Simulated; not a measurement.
## Al-W-Al stack of (100) layers: phonons along a line and the smearing

Aim: see how the phonons of Al-W-Al stack of (100) layers along the first symmetry line respond to the electronic smearing. The first relaxation steps of the session are not shown, so no cell shown is the starting entry, unless a step says so.

Method: DFT PBEsol, scalar-relativistic, plane waves, PAW; PAW set soft_1.

### Step 1. The cell after earlier relaxation steps

The cell holds 3 atoms: 2 Al and 1 W. Its edges and angles: a = 2.668 Å, b = 2.668 Å, c = 31.763 Å, α = 90.0°, β = 90.0°, γ = 90.0°. Vacuum lies along c.

### Step 2. Relaxing tightly for phonons

Residual forces and stress shift phonon frequencies, so the cell is relaxed again, with tight thresholds and the mesh and smearing of this input. Earlier relaxation steps are not shown.

Contents of input.yaml:

```yaml
crystal:
  lattice:
    - [2.6681098511, 0.0, 0.0]
    - [0.0, 2.6681098511, 0.0]
    - [0.0, 0.0, 31.762700784]
  atoms:
    - { symbol: Al, position: [0.0, 0.0, 0.1692785153] }
    - { symbol: W, position: [0.5, 0.5, 0.2358324329] }
    - { symbol: Al, position: [0.0, 0.0, 0.3023863504] }
  periodic: [true, true, false]
kpoints:
  mp_grid: { grid: [12, 12, 1] }
hamiltonian:
  xc: pbesol
  pseudopotentials: { kind: paw, paw: { folder: soft_1 }, xc_functional: pbe }
scf:
  occupations: { method: methfessel_paxton, width: 0.2 }
output:
  forces: true
  stress: true
  eigenvalues: true
  write_density: true
  write_potential: true
  elf: true
  volumetric_format: npy
relax:
  adjacent_minimum: "off"
  f_tol: 0.001
  max_steps: 60
  cell: { stress_2d_tol: 0.002 }
```

Started as:

```bash
$ dft run input.yaml --threads 4 --pin off --max-ram 12288MiB --backend cpu --events-out ev --progress --plain --runs-dir out
```

Numbers of over 12 decimals in the logs are rounded to 6 here.

The program printed:

```text
[the first part of the log is left out]
  E_paw        = -9365.146871  (= ΣΔE_a)
  E_vpaw       = -171.886093  (= ΣTr[D̂ρ^β])
  E_aug_tail   = 0.000149  (compensation charges beyond the density's cutoff)
  E_ewald      = 15077.871410
  E_core_change = 0.260136  (= ΣΔE_core)
  E_smearing   = -0.003725  (= −TS)
  E_closure    = 0.000000  (closes the sum)
  Σ components = -11305.107497   (vs F -11305.107497, Δ=0.00e0)
--- Forces (eV/Å), atoms counted from 1 ---
  atom   1  Al     0.00000000     0.00000000    -0.00000848
  atom   2  W     -0.00000000    -0.00000000     0.00000000
  atom   3  Al    -0.00000000    -0.00000000     0.00000848
  max |Σ_I F_I| component: 3.16e-30 eV/Å
--- 2D stress c σ (N/m, compression-positive) ---
       -0.000110       0.000000      -0.000000
        0.000000      -0.000110      -0.000000
       -0.000000      -0.000000      -0.000000
  P = ½ c Tr σ = -0.0001 N/m
--- Band table (eV; the first three rows and the last of 28) ---
  k-point 0: bands = ["-78.6282", "-42.9526", "-42.3328", "-42.3328", "-14.8391", "-12.9668", "-10.5077", "-8.6413", "-6.4068", "-6.2112", "-3.0030", "-3.0030", "-0.8561", "-0.6381"]
  k-point 1: bands = ["-78.6229", "-42.9437", "-42.4121", "-42.3261", "-14.6595", "-12.8566", "-10.3131", "-8.4663", "-6.2971", "-6.2665", "-3.3122", "-2.9489", "-0.7294", "-0.6786"]
  k-point 2: bands = ["-78.6084", "-42.9190", "-42.6248", "-42.3079", "-14.1453", "-12.5366", "-9.8052", "-7.9432", "-6.5288", "-5.9875", "-3.7717", "-2.7966", "-1.5345", "-0.3717"]
  k-point 27: bands = ["-78.4711", "-43.2908", "-43.2908", "-42.6919", "-10.5571", "-8.2468", "-8.2468", "-5.5733", "-4.7224", "-4.7224", "-2.5450", "-1.8673", "-1.7547", "-1.7547"]
--- Relaxed structure (4 steps of the walk, 4 accepted, 1 SCFs on fresh bases) ---
  F+E_penalty+E_count = -11305.10749713 eV   max|allowed force component| = 8.481e-6 eV/Å   (the final SCF, on the basis selected at the relaxed cell)
  cell:  # Å, volume = 227.9980 Å³
    - [2.679211, 0, 0]
    - [0, 2.679211, 0]
    - [0, 0, 31.762700784]
  atoms:
    - { symbol: Al, position: [0, 0, 0.170099] }
    - { symbol: W, position: [0.5, 0.5, 0.235832] }
    - { symbol: Al, position: [0, 0, 0.301566] }
```

The job ended after 11 s (4 threads of Arm Neoverse V2, shared host; peak memory 0.53 GiB; 39 s of CPU time).

Relaxation path:

```csv
step,energy less that of the first step (eV),largest force component (eV/Å),volume (Å³)
1,0.0000,0.0633,226.11
2,-0.0020,0.0266,227.39
3,-0.0021,0.0152,228.47
4,-0.0023,0.0001,228.00
5,-0.0024,0.0000,228.00
```

The log counts 1 steps on a newly chosen plane-wave basis, not all of them marked here; energy and pressure can jump at such steps.

```csv
cell as run,before,after,change
a (Å),2.668,2.679,+0.4 %
b (Å),2.668,2.679,+0.4 %
```

The atoms that moved most (Å, along periodic axes as changes of fractional coordinates times the final cell, across vacuum about the mean position):

```csv
atom,dx,dy,dz,length
Al1,0.000,0.000,0.026,0.026
Al3,0.000,0.000,-0.026,0.026
```

The relaxed structure:

```cif
data_structure
_symmetry_space_group_name_H-M 'P 1'
_symmetry_Int_Tables_number 1
_cell_length_a 2.6792
_cell_length_b 2.6792
_cell_length_c 31.7627
_cell_angle_alpha 90.000
_cell_angle_beta 90.000
_cell_angle_gamma 90.000
_cell_volume 228.00
loop_
_atom_site_label
_atom_site_type_symbol
_atom_site_fract_x
_atom_site_fract_y
_atom_site_fract_z
_atom_site_occupancy
Al1 Al 0.00000 0.00000 0.17010 1
W2 W 0.50000 0.50000 0.23583 1
Al3 Al 0.00000 0.00000 0.30157 1
```

This step gave:

```yaml
metallic_on_mesh: yes
gap_on_the_k_mesh: 0 eV
```

Electrostatic potential energy in the ca plane at fractional y = 0.000, with atoms of Al within 0.2 Å of it. With pseudopotentials it is smooth inside the atoms' cores, unlike the true potential.

Values in eV, 5 rows by 16 columns, each cell a mean:
```
  0   0   0  -1 -12 -11 -12  -4  -8 -12 -14  -2   0   0   0   0
  0   0   0  -1  -6 -15  -7  -7  -6 -15  -8  -1   0   0   0   0
  0   0   0   0  -4  -8  -5  -9  -5  -8  -5  -1   0   0   0   0
  0   0   0  -1  -8 -18  -9  -6  -7 -18 -11  -1   0   0   0   0
  0   0   0  -1 -13  -6 -13  -3  -9  -7 -14  -2   0   0   0   0
```
Columns run along c (16.0 Å, from fractional 0.00 to 0.50 of the cell; values clipped at the 3rd and 97th percentile), rows up along a (2.7 Å). Atoms in or near the plane, at fractional coordinates: Al at (0.17, 0.00), Al at (0.30, 0.00).

ELF in the ca plane at fractional y = 0.000, with atoms of Al within 0.2 Å of it. It is the smooth field of the valence electrons, not physical close to the nuclei.

Ten even steps from '0' (0.00 × 1e-1) to '9' (8.00 × 1e-1), each cell a mean:
```
00000000258994111565555641116997420000000000
00000000146997424665445664248986310000000000
00000000135799877765455677789875210000000000
00000000124689988765555678999864200000000000
00000000124789988765555678899864200000000000
00000000136898656765445676569985310000000000
00000000247995112665445652127997410000000000
00000001258993340565555640525997520000000000
```
Columns run along c (16.0 Å, from fractional 0.00 to 0.50 of the cell), rows up along a (2.7 Å). Atoms in or near the plane, at fractional coordinates: Al at (0.17, 0.00), Al at (0.30, 0.00).

Valence density in the ca plane at fractional y = 0.000, with atoms of Al within 0.2 Å of it. It is the smooth field of the valence electrons, not physical close to the nuclei.

Ten even steps from '0' (0.00 e/Å³) to '9' (0.46 e/Å³), each cell a mean:
```
00000000000132113555555542113210000000000000
00000000000133334555665554333210000000000000
00000000000123455567886655543210000000000000
00000000000123455568997655543210000000000000
00000000000123455567997655543210000000000000
00000000000123445556766555443210000000000000
00000000000133223555555553223210000000000000
00000000000232112454444542112310000000000000
```
Columns run along c (16.0 Å, from fractional 0.00 to 0.50 of the cell), rows up along a (2.7 Å). Atoms in or near the plane, at fractional coordinates: Al at (0.17, 0.00), Al at (0.30, 0.00).

### Step 3. Phonons along a line: Fermi–Dirac smearing of 0.1 eV

The smearing blurs the Fermi surface that screens the phonons; a Fermi–Dirac width is an electronic temperature.

Contents of input.yaml:

```yaml
crystal:
  lattice:
    - [2.6792105776, 0.0, 0.0]
    - [0.0, 2.6792105776, 0.0]
    - [0.0, 0.0, 31.762700784]
  atoms:
    - { symbol: Al, position: [0.0, 0.0, 0.1700988223] }
    - { symbol: W, position: [0.5, 0.5, 0.2358324329] }
    - { symbol: Al, position: [0.0, 0.0, 0.3015660434] }
  periodic: [true, true, false]
kpoints:
  mp_grid: { grid: [16, 16, 1] }
hamiltonian:
  xc: pbesol
  pseudopotentials: { kind: paw, paw: { folder: soft_1 }, xc_functional: pbe }
scf:
  occupations: { method: fermi_dirac, width: 0.1 }
output:
  eigenvalues: true
phonons:
  method: dfpt
  qpoints:
    - [0, 0, 0]
    - [0.0, 0.0625, 0.0]
    - [0.0, 0.1875, 0.0]
    - [0.0, 0.3125, 0.0]
    - [0.0, 0.4375, 0.0]
```

The program printed:

```text
Warning: crystal.symmetry: narrowed to the stabiliser of the run's FFT grids — unitary ops 16 → 8. A phonons.method: dfpt run fills in the rows of the dynamical matrix that it does not solve by its symmetry operations, which is exact only for operations that map its FFT grids onto themselves: filled in by any other, the frequencies could depend on the order in which like atoms are typed, or, by more than the grids' own error, on where the crystal sits among the grids' points. Excluded: 8 operations. The run can therefore solve more perturbations, solve them on more k-points, or both, and cost more. [rest of the remark cut]
[...]
Crystal: 3 atoms, lattice volume = 227.998 Å³
Basis set: ecut = 420 eV, 4471 PW (Γ), exchange–correlation on 36×36×432 points (8 copies of the dense FFT grid, shifted against one another)
Bands: 14, of which v1, the nominal top of the filled ones, is band 10 counted from 1 (9 counted from 0)
Symmetry: 16 space group operations
k-points: 45 of 256 (irreducible under 8 space group operations)
[...]
SCF iter   1: F=—  HF=-11306.318445 eV  |F-HF|=—  |Δ(HF+E_count)|=         —  Δρ=2.11e-2  dr2=8.81e0  ethr=3.10e-3  ⟨swp⟩=14.3  Hψ=7067  notcnv=0
[...]
SCF iter  10: F=-11305.148805 eV  HF=-11305.148805 eV  |F-HF|=3.57e-10  |Δ(HF+E_count)|=   4.82e-9  Δρ=3.37e-8  dr2=3.90e-12  ethr=1.00e-12  ⟨swp⟩=16.3  Hψ=6106  notcnv=0
SCF 1 converged in 10 iterations: F = -11305.148805 eV  dr2 = 3.90e-12
[...]
NSCF: frozen V_eff on 45 k-points
[...]
DFPT response loops at q = (0, 0, 0) (fractional): preconditioner auto → none (partly filled bands, converged f_vac=0.714); β = 0.50; Broyden in place of MSR1
[...]
SCF converged after 10 iterations
Free energy (F): -11305.148805 eV
[...]
Internal energy: -11305.065447 eV  (E = F + TS)
E sigma→0 (E₀):  -11305.107126 eV
Entropy (-TS):   -0.083357 eV (-27.786 meV/atom)
Fermi energy:    -4.793493 eV
[...]
--- Band table (eV; the first three rows and the last of 45) ---
  k-point 0: bands = [... 6 lower, -10.5297, -8.6860, -6.4224, -6.2154, -3.0478, -3.0478, -0.8561, -0.6371]
  k-point 1: bands = [... 6 lower, -10.4189, -8.5877, -6.3607, -6.2456, -3.2321, -3.0172, -0.7847, -0.5736]
  k-point 2: bands = [... 6 lower, -10.1113, -8.2907, -6.3720, -6.1801, -3.5971, -2.9286, -1.1232, -0.5744]
  k-point 44: bands = [... 6 lower, -8.2799, -5.6007, -4.7290, -4.7290, -2.5577, -1.8685, -1.7562, -1.7562]
--- Phonons (Γ-DFPT): 6 representative perturbations + reference (Σ response iterations 26) ---
  ASR residual: 1.329e-3 → 0.000e0 eV/Å²; symmetrization residual: 2.608e-6 eV/Å²
  The last average, over the group as it would stand without the narrowing to the FFT grids, took up to 5.997e-7 eV/Å² of the zone centre's force constants
  ASR residual per site (eV/Å²): 2.05e-5 1.33e-3 2.02e-5
  Γ frequencies (cm⁻¹): 0.00 0.00 0.00 138.65 138.65 146.98 146.98 219.66 245.66
  non-analytic LO–TO correction: not included (Born effective charges unavailable; polar crystals: no LO–TO splitting at Γ)
--- Phonons (arbitrary-q DFPT): 5 explicit q-points ---
  q = [0, 0, 0] (of the zone-centre solve; hermiticity 5.63e-7, symmetrization 8.10e-13, taken by the last average 6.48e-8): -0.00 -0.00 0.00 138.65 138.65 146.98 146.98 219.66 245.66
  q = [0, 0.0625, 0] (9 solved perturbations on 144 of 256 k-point pairs; hermiticity 4.42e-7, symmetrization 1.34e-9, taken by the last average 1.29e-7): -20.11 -1.06 37.46 137.07 145.64 148.34 157.55 219.71 243.99
[...]
sum rule: each row above includes the acoustic sum rule's correction from the zone centre's row sums; it moved no ω² by more than (1.40 cm⁻¹)²
```

Wall time 6.4 min (4 threads); peak memory 1.4 GiB.

Reading the cycles: dr2 is the Hartree energy of the density residual (eV), the measure of convergence; HF is the Harris–Foulkes estimate of the energy, which meets the free energy F at convergence.

Each wavevector solved by linear response. Frequency against |q| along the line; 7 of 9 lines:

```csv
|q| along the line (Å⁻¹),mode 1 (cm⁻¹),mode 2 (cm⁻¹),mode 3 (cm⁻¹),mode 4 (cm⁻¹),mode 5 (cm⁻¹),mode 6 (cm⁻¹),mode 7 (cm⁻¹)
0.000,0,0,0,139,139,147,147
0.147,-20.1,-1.06,37.5,137,146,148,158
0.440,-44.5,10.7,90.2,125,137,209,210
0.733,-74.3,35.2,101,118,122,202,222
1.026,-90.8,72.8,85.5,104,131,186,239
```

### Step 4. Wavevectors along a line: Fermi–Dirac smearing of 0.25 eV

Each wavevector is solved by itself, so no interpolation smooths a dip of the branch.

input.yaml, as its differences from that of step 3:

```diff
@@ -16,3 +16,3 @@
 scf:
-  occupations: { method: fermi_dirac, width: 0.1 }
+  occupations: { method: fermi_dirac, width: 0.25 }
 output:
```

Wider smearing eases the sum over k-points of a metal but moves the result away from its zero-temperature value.

The program printed:

```text
[...]
band count auto-derived: 16 (N_el = 20.0; filled up to band 10; 14 by the electrons, moments and atoms)
[...]
Crystal: 3 atoms, lattice volume = 227.998 Å³
Basis set: ecut = 420 eV, 4471 PW (Γ), exchange–correlation on 36×36×432 points (8 copies of the dense FFT grid, shifted against one another)
Bands: 16, of which v1, the nominal top of the filled ones, is band 10 counted from 1 (9 counted from 0)
Symmetry: 16 space group operations
k-points: 45 of 256 (irreducible under 8 space group operations)
[...]
SCF iter   1: F=—  HF=-11306.521090 eV  |F-HF|=—  |Δ(HF+E_count)|=         —  Δρ=2.12e-2  dr2=9.07e0  ethr=3.10e-3  ⟨swp⟩=14.7  Hψ=7921  notcnv=0
[...]
SCF iter  10: F=-11305.344541 eV  HF=-11305.344541 eV  |F-HF|=1.38e-10  |Δ(HF+E_count)|=   2.10e-9  Δρ=3.87e-8  dr2=1.97e-12  ethr=1.00e-12  ⟨swp⟩=17.7  Hψ=7202  notcnv=0
SCF 1 converged in 10 iterations: F = -11305.344541 eV  dr2 = 1.97e-12
[...]
WARN: eigensolver did not converge in 23 slots of this pass, the one above among them; of largest residual over every band (k=2): 1 band(s) unlocked (lowest unlocked band 15, counted from 0; max residual 2.17e-3 eV among the unlocked bands, 2.17e-3 eV over every band); of lowest unlocked band (k=0): band 15
[...]
SCF converged after 10 iterations
Free energy (F): -11305.344541 eV
[...]
Internal energy: -11304.904344 eV  (E = F + TS)
E sigma→0 (E₀):  -11305.124442 eV
Entropy (-TS):   -0.440197 eV (-146.732 meV/atom)
Fermi energy:    -4.772594 eV
[...]
--- Band table (eV; the first three rows and the last of 45) ---
  k-point 0: bands = [... 6 lower, -10.5327, -8.6949, -6.4219, -6.2134, -3.0463, -3.0463, -0.8571 (-0.8583°), -0.6384 (-0.6416°), ... 2 higher]
  k-point 1: bands = [... 6 lower, -10.4219, -8.5965, -6.3601, -6.2437, -3.2306, -3.0157, -0.7856 (-0.7868°), -0.5800 (-0.5800°), ... 2 higher]
  k-point 2: bands = [... 6 lower, -10.1146, -8.2992, -6.3702, -6.1796, -3.5953, -2.9271, -1.1297 (-1.1297°), -0.5753 (-0.5763°), ... 2 higher]
  k-point 44: bands = [... 6 lower, -8.2779, -5.5979, -4.7244, -4.7244, -2.5544, -1.8639, -1.7526, -1.7526, ... 2 higher]
  ° read free of the cell's end (the report's vacuum.weakly_bound_levels)
[...]
ASR residual: 1.494e-3 → 0.000e0 eV/Å²; symmetrization residual: 2.510e-6 eV/Å²
[...]
ASR residual per site (eV/Å²): 5.25e-5 1.49e-3 4.38e-5
  Γ frequencies (cm⁻¹): 0.00 0.00 0.00 140.12 140.12 147.73 147.73 226.46 246.82
[...]
--- Phonons (arbitrary-q DFPT): 5 explicit q-points ---
[...]
```

Elapsed: 7.9 min, on 4 threads; peak memory 1.5 GiB; 31 min of CPU time.

Each wavevector solved by linear response. Frequency against |q| along the line; 7 of 9 lines:

```csv
|q| along the line (Å⁻¹),mode 1 (cm⁻¹),mode 2 (cm⁻¹),mode 3 (cm⁻¹),mode 4 (cm⁻¹),mode 5 (cm⁻¹),mode 6 (cm⁻¹),mode 7 (cm⁻¹)
0.000,0,0,0,140,140,148,148
0.147,-15.9,4.89,39.1,139,147,152,159
0.440,-41.7,30.9,92.5,126,139,215,219
0.733,-64.6,60.1,108,121,123,208,225
1.026,-81.0,92.3,95.7,106,129,193,234
```

Against step 3 (now smearing width 0.25 eV), the free energy moves by -65.2 meV an atom.

[end of part 1 of 2]

[Logs are printed without paths, hosts, clocks, repeated set-up lines and the standing remarks that a program may print on its own settings, such as how far it seeks lower states.]

[Hosts, paths, dates, database ids (printed as entryN), source tags and the programs' standing remarks are cut or masked in the printed files.]
